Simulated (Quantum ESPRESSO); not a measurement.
# Carriers in AlGa3Sb4 (ordered alloy, x = 0.75, cubic ordering, run in its primitive cell, cell built by hand), part 5 of 7

Wanted: the gap, valleys, effective masses and constant-relaxation-time transport of AlGa3Sb4 (ordered alloy, x = 0.75, cubic ordering, run in its primitive cell, cell built by hand).

Quantum ESPRESSO 7.5; DFT PBEsol, scalar-relativistic, plane waves, GBRV ultrasoft pseudopotentials.

So far, gap on the ground-state mesh (eV): step 2 (a first look on a coarse mesh) 0.345; step 3 (relaxation) 0.324. The relaxed cell has a = 6.110 Å (conventional setting).

The structure was built from a prototype and need not be the compound's stable phase.

## 6. Bands along a path

Eigenvalues along a path through the zone show the dispersion between the points of the mesh.

A path through the symmetry points, for the eye.

Input file bands.in:

```
 &control
  verbosity = 'high'
    calculation='bands',
    prefix='x',
    outdir='./tmp',
    pseudo_dir='./pseudo',
 /
 &system
  nbnd = 74
    ibrav=0,
    nat=8,
    ntyp=3,
    ecutwfc=45.0,
    ecutrho=270.0,
    occupations='fixed',
 /
 &electrons
  diago_full_acc = .true.
  diago_thr_init = 1.0d-9
    conv_thr=1.0d-12,
    mixing_beta=0.7,
    electron_maxstep=100,
 /
ATOMIC_SPECIES
 Ga     69.7230  Ga.upf
 Al     26.9815  Al.upf
 Sb    121.7600  Sb.upf
CELL_PARAMETERS angstrom
     6.109688207    0.000000000    0.000000000
     0.000000000    6.109688207    0.000000000
     0.000000000    0.000000000    6.109688207
ATOMIC_POSITIONS crystal
 Ga     0.000000000   0.000000000   0.500000000
 Ga     0.000000000   0.500000000   0.000000000
 Ga     0.500000000   0.000000000   0.000000000
 Al     0.500000000   0.500000000   0.500000000
 Sb     0.249330668   0.249330668   0.750669332
 Sb     0.249330668   0.750669332   0.249330668
 Sb     0.750669332   0.249330668   0.249330668
 Sb     0.750669332   0.750669332   0.750669332
K_POINTS crystal
 50
   0.000000000  0.000000000  0.000000000 1
   0.000000000  0.062500000  0.000000000 1
   0.000000000  0.125000000  0.000000000 1
   0.000000000  0.187500000  0.000000000 1
   0.000000000  0.250000000  0.000000000 1
   0.000000000  0.312500000  0.000000000 1
   0.000000000  0.375000000  0.000000000 1
   0.000000000  0.437500000  0.000000000 1
      [... 42 more points cut here ...]
```

On the command line:

```bash
$ OMP_NUM_THREADS=1 mpirun -n 4 pw.x -nk 4 -in bands.in > bands.out
```

The log of the run:

```text
[banner, memory and clock lines left out]
Program PWSCF v.7.5

     Atomic positions and unit cell read from directory:
     ./tmp/x.save/

     Message from routine setup:
     using ibrav=0 with symmetry is DISCOURAGED, use correct ibrav instead

     G-vector sticks info

     bravais-lattice index     =            0
     lattice parameter (alat)  =      11.5456  a.u.
     unit-cell volume          =    1539.0536 (a.u.)^3
     number of atoms/cell      =            8
     number of atomic types    =            3
     number of electrons       =       120.00
     number of Kohn-Sham states=           74
     kinetic-energy cutoff     =      45.0000  Ry
     charge density cutoff     =     270.0000  Ry
     Exchange-correlation= SLA  PW   PSX  PSC
                           (   1   4  10   8   0   0   0)

     celldm(1)=  11.545637  celldm(2)=   0.000000  celldm(3)=   0.000000
     celldm(4)=   0.000000  celldm(5)=   0.000000  celldm(6)=   0.000000

     crystal axes: (cart. coord. in units of alat)
               a(1) = (   1.000000   0.000000   0.000000 )
               a(2) = (   0.000000   1.000000   0.000000 )
               a(3) = (   0.000000   0.000000   1.000000 )

     reciprocal axes: (cart. coord. in units 2 pi/alat)
               b(1) = (  1.000000  0.000000  0.000000 )
               b(2) = (  0.000000  1.000000  0.000000 )
               b(3) = (  0.000000  0.000000  1.000000 )

     PseudoPot. # 1 for Ga read from file:
     ./pseudo/Ga.upf
     Pseudo is Ultrasoft + core correction, Zval = 19.0
     Using radial grid of  871 points,  6 beta functions with:
                l(1) =   0
                l(2) =   0
                l(3) =   1
                l(4) =   1
                l(5) =   2
                l(6) =   2
     Q(r) pseudized with  8 coefficients,  rinner =    1.250   1.250   1.250
                                                       1.250   1.250

     PseudoPot. # 2 for Al read from file:
     ./pseudo/Al.upf
     Pseudo is Ultrasoft + core correction, Zval =  3.0
     Using radial grid of  893 points,  3 beta functions with:
                l(1) =   0
                l(2) =   1
                l(3) =   2
     Q(r) pseudized with  8 coefficients,  rinner =    0.900   0.900   0.900
                                                       0.900   0.900

     PseudoPot. # 3 for Sb read from file:
     ./pseudo/Sb.upf
     Pseudo is Ultrasoft + core correction, Zval = 15.0
     Using radial grid of  891 points,  6 beta functions with:
                l(1) =   0
                l(2) =   0
                l(3) =   1
                l(4) =   1
                l(5) =   2
                l(6) =   2
     Q(r) pseudized with  8 coefficients,  rinner =    1.350   1.350   1.350
                                                       1.350   1.350

     atomic species   valence    mass     pseudopotential
     Ga               19.00    69.72300     Ga( 1.00)
     Al                3.00    26.98150     Al( 1.00)
     Sb               15.00   121.76000     Sb( 1.00)

     24 Sym. Ops. (no inversion) found

   Cartesian axes

     site n.     atom                  positions (alat units)
         1        Ga     tau(   1) = (   0.0000000   0.0000000   0.5000000  )
         2        Ga     tau(   2) = (   0.0000000   0.5000000   0.0000000  )
         3        Ga     tau(   3) = (   0.5000000   0.0000000   0.0000000  )
         4        Al     tau(   4) = (   0.5000000   0.5000000   0.5000000  )
         5        Sb     tau(   5) = (   0.2493307   0.2493307   0.7506693  )
         6        Sb     tau(   6) = (   0.2493307   0.7506693   0.2493307  )
         7        Sb     tau(   7) = (   0.7506693   0.2493307   0.2493307  )
         8        Sb     tau(   8) = (   0.7506693   0.7506693   0.7506693  )

   Crystallographic axes

     site n.     atom                  positions (cryst. coord.)
         1        Ga     tau(   1) = (  0.0000000  0.0000000  0.5000000  )
         2        Ga     tau(   2) = (  0.0000000  0.5000000  0.0000000  )
         3        Ga     tau(   3) = (  0.5000000  0.0000000  0.0000000  )
         4        Al     tau(   4) = (  0.5000000  0.5000000  0.5000000  )
         5        Sb     tau(   5) = (  0.2493307  0.2493307  0.7506693  )
         6        Sb     tau(   6) = (  0.2493307  0.7506693  0.2493307  )
         7        Sb     tau(   7) = (  0.7506693  0.2493307  0.2493307  )
         8        Sb     tau(   8) = (  0.7506693  0.7506693  0.7506693  )

     number of k points=    50
                       cart. coord. in units 2pi/alat
        k(    1) = (   0.0000000   0.0000000   0.0000000), wk =   0.0400000
        k(    2) = (   0.0000000   0.0625000   0.0000000), wk =   0.0400000
        k(    3) = (   0.0000000   0.1250000   0.0000000), wk =   0.0400000
        k(    4) = (   0.0000000   0.1875000   0.0000000), wk =   0.0400000
        k(    5) = (   0.0000000   0.2500000   0.0000000), wk =   0.0400000
        k(    6) = (   0.0000000   0.3125000   0.0000000), wk =   0.0400000
        [...]

                       cryst. coord.
        k(    1) = (   0.0000000   0.0000000   0.0000000), wk =   0.0400000
        k(    2) = (   0.0000000   0.0625000   0.0000000), wk =   0.0400000
        k(    3) = (   0.0000000   0.1250000   0.0000000), wk =   0.0400000
        k(    4) = (   0.0000000   0.1875000   0.0000000), wk =   0.0400000
        k(    5) = (   0.0000000   0.2500000   0.0000000), wk =   0.0400000
        k(    6) = (   0.0000000   0.3125000   0.0000000), wk =   0.0400000
        [...]

     Dense  grid:   115313 G-vectors     FFT dimensions: (  64,  64,  64)

     Smooth grid:    62669 G-vectors     FFT dimensions: (  50,  50,  50)

     Dynamical RAM for                 wfc:       8.86 MB

     Dynamical RAM for     wfc (w. buffer):       8.86 MB

     Dynamical RAM for           str. fact:       5.28 MB

     Dynamical RAM for           local pot:       0.00 MB

     Dynamical RAM for          nlocal pot:      16.16 MB

     Dynamical RAM for                qrad:       3.96 MB

     Dynamical RAM for          rho,v,vnew:      11.28 MB

     Dynamical RAM for           G-vectors:       7.08 MB

     Dynamical RAM for          h,s,v(r/c):       1.00 MB

     Dynamical RAM for          <psi|beta>:       0.15 MB

     Dynamical RAM for                 psi:      17.72 MB

     Dynamical RAM for                hpsi:      17.72 MB

     Dynamical RAM for                spsi:      17.72 MB

     Dynamical RAM for      wfcinit/wfcrot:      17.84 MB

     Dynamical RAM for           addusdens:      84.90 MB

     Check: negative core charge=   -0.000004

     The potential is recalculated from file :
     ./tmp/x.save/charge-density

     Starting wfcs are   76 randomized atomic wfcs

     Band Structure Calculation
     Davidson diagonalization with overlap

     Computing kpt #:     1  of    13 on this pool

     Computing kpt #:     2  of    13 on this pool

     Computing kpt #:     3  of    13 on this pool

     Computing kpt #:     4  of    13 on this pool

     Computing kpt #:     5  of    13 on this pool

     Computing kpt #:     6  of    13 on this pool

     Computing kpt #:     7  of    13 on this pool

     Computing kpt #:     8  of    13 on this pool

     Computing kpt #:     9  of    13 on this pool

     Computing kpt #:    10  of    13 on this pool

     Computing kpt #:    11  of    13 on this pool

     Computing kpt #:    12  of    13 on this pool

     Computing kpt #:    13  of    13 on this pool

     ethr =  1.00E-09,  avg # of iterations = 39.2

     End of band structure calculation

          k = 0.0000 0.0000 0.0000 (  7809 PWs)   bands (ev):

   -86.6089 -86.6089 -86.6089 -86.6085 -86.6085 -86.6085 -86.6077 -86.6077
   -86.6077 -20.8876 -20.8876 -20.8831 -20.8831 -20.8831 -20.8786 -20.8786
   -20.8786 -20.8709 -20.8632 -20.8632 -20.8632 -20.8563 -20.8563 -20.8563
   -20.8551 -20.8551 -20.8517 -20.8517 -20.8517  -7.2113  -7.2113  -7.2113
    -7.1690  -7.1690  -7.1690  -7.1515  -7.1515  -7.1515  -7.1398  -7.1355
    -7.1355  -7.1253  -7.1253  -7.1249  -3.6615  -1.2939  -1.2939  -1.2939
     0.9455   0.9455   1.6900   5.2030   5.2030   5.2030   5.2073   5.2073
     5.2073   7.7061   7.7061   7.7061   8.0300   8.5232   8.5232   8.8690
     8.8690   8.8690   9.1584  10.5717  10.5717  10.5717  13.5416  16.1485
    16.1485  16.4416

          k = 0.0000 0.0625 0.0000 (  7865 PWs)   bands (ev):

   -86.6090 -86.6089 -86.6089 -86.6087 -86.6087 -86.6087 -86.6079 -86.6078
   -86.6078 -20.8876 -20.8875 -20.8832 -20.8831 -20.8831 -20.8787 -20.8787
   -20.8787 -20.8708 -20.8633 -20.8632 -20.8632 -20.8563 -20.8563 -20.8563
   -20.8552 -20.8552 -20.8517 -20.8517 -20.8517  -7.2111  -7.2111  -7.2111
    -7.1694  -7.1690  -7.1690  -7.1518  -7.1518  -7.1516  -7.1397  -7.1355
    -7.1354  -7.1254  -7.1253  -7.1250  -3.6483  -1.3490  -1.2923  -1.2923
     0.9505   0.9985   1.7155   5.1616   5.1697   5.1772   5.1772   5.2202
[...]
16.1402  16.2980

          k = 0.0000 0.1250 0.0000 (  7881 PWs)   bands (ev):

[...]
15.8952  15.9089

          k = 0.0000 0.1875 0.0000 (  7877 PWs)   bands (ev):

[...]
15.3259  15.3508

     [... levels at further points cut ...]
          k = 0.5000 0.5000 0.0000 (  7836 PWs)   bands (ev):

[...]
-86.6078 -20.8837 -20.8837 -20.8827 -20.8827 -20.8825 -20.8817 -20.8815
   -20.8813 -20.8666 -20.8654 -20.8648 -20.8648 -20.8551 -20.8549 -20.8544
   -20.8544 -20.8543 -20.8541 -20.8533 -20.8533  -7.2085  -7.1947  -7.1947
    -7.1928  -7.1653  -7.1644  -7.1644  -7.1638  -7.1624  -7.1300  -7.1300
    -7.1296  -7.1296  -7.1291  -7.1291  -2.2498  -2.2418  -2.2418  -1.9981
     2.2165   2.2165   2.2444   2.9528   4.5222   4.5620   4.5620   4.5863
     6.5177   6.5385   6.5385   6.5574   9.6450   9.7584   9.7584  10.1214
    12.2393  12.2393  12.3187  12.4188  12.4861  12.4861  12.4958  12.6887
    12.7281  12.7281

     XML data file, pseudopotentials, collected wavefunctions
```

Elapsed: 1.8 min, on 4 MPI ranks of Intel Xeon Platinum 8488C (Sapphire Rapids), shared host; peak memory 0.16 GiB; 7 min of CPU time.

The electronic bands at the labelled points (eV, zero at the Fermi or highest occupied level of the dense run; v1 is the highest filled band, c1 the lowest empty one):

```tsv
point	v4	v3	v2	v1	c1	c2	c3	c4
Γ	-2.50	0.00	0.00	0.00	0.32	0.82	0.82	1.16
halfway	-2.27	-1.86	-0.65	-0.65	0.89	1.72	1.80	1.88
X	-1.65	-1.65	-1.57	-1.57	1.21	1.41	2.74	2.75
halfway	-2.18	-2.17	-1.27	-1.23	2.17	2.36	2.60	2.81
M	-1.19	-1.17	-1.17	-1.15	1.94	2.05	2.05	2.42
halfway	-2.31	-2.12	-1.33	-0.27	1.39	1.74	1.91	2.23
Γ	-2.50	0.00	0.00	0.00	0.32	0.82	0.82	1.16
halfway	-1.93	-1.91	-0.66	-0.66	0.97	1.53	1.53	1.88
R	-1.11	-1.07	-1.07	-1.07	0.41	0.41	0.41	1.25
halfway	-1.74	-1.67	-1.41	-1.34	1.61	1.81	2.30	2.68
X	-1.65	-1.65	-1.57	-1.57	1.21	1.41	2.74	2.75
jump to R	-1.11	-1.07	-1.07	-1.07	0.41	0.41	0.41	1.25
halfway	-1.15	-1.13	-1.13	-1.11	1.43	1.49	1.49	2.10
M	-1.19	-1.17	-1.17	-1.15	1.94	2.05	2.05	2.42
```

The path shows a direct gap of 0.32 eV (valence top at Γ, conduction bottom at Γ).

(Continued in part 6 of 7.)

[Launcher and loader lines and one remark on files are left out of these logs.]

[Logs are printed without paths, hosts, clocks, repeated set-up lines and the standing remarks that a program may print on its own settings, such as how far it seeks lower states.]

[Hosts, paths, dates, database ids (printed as entryN), source tags and the programs' standing remarks are cut or masked in the printed files.]
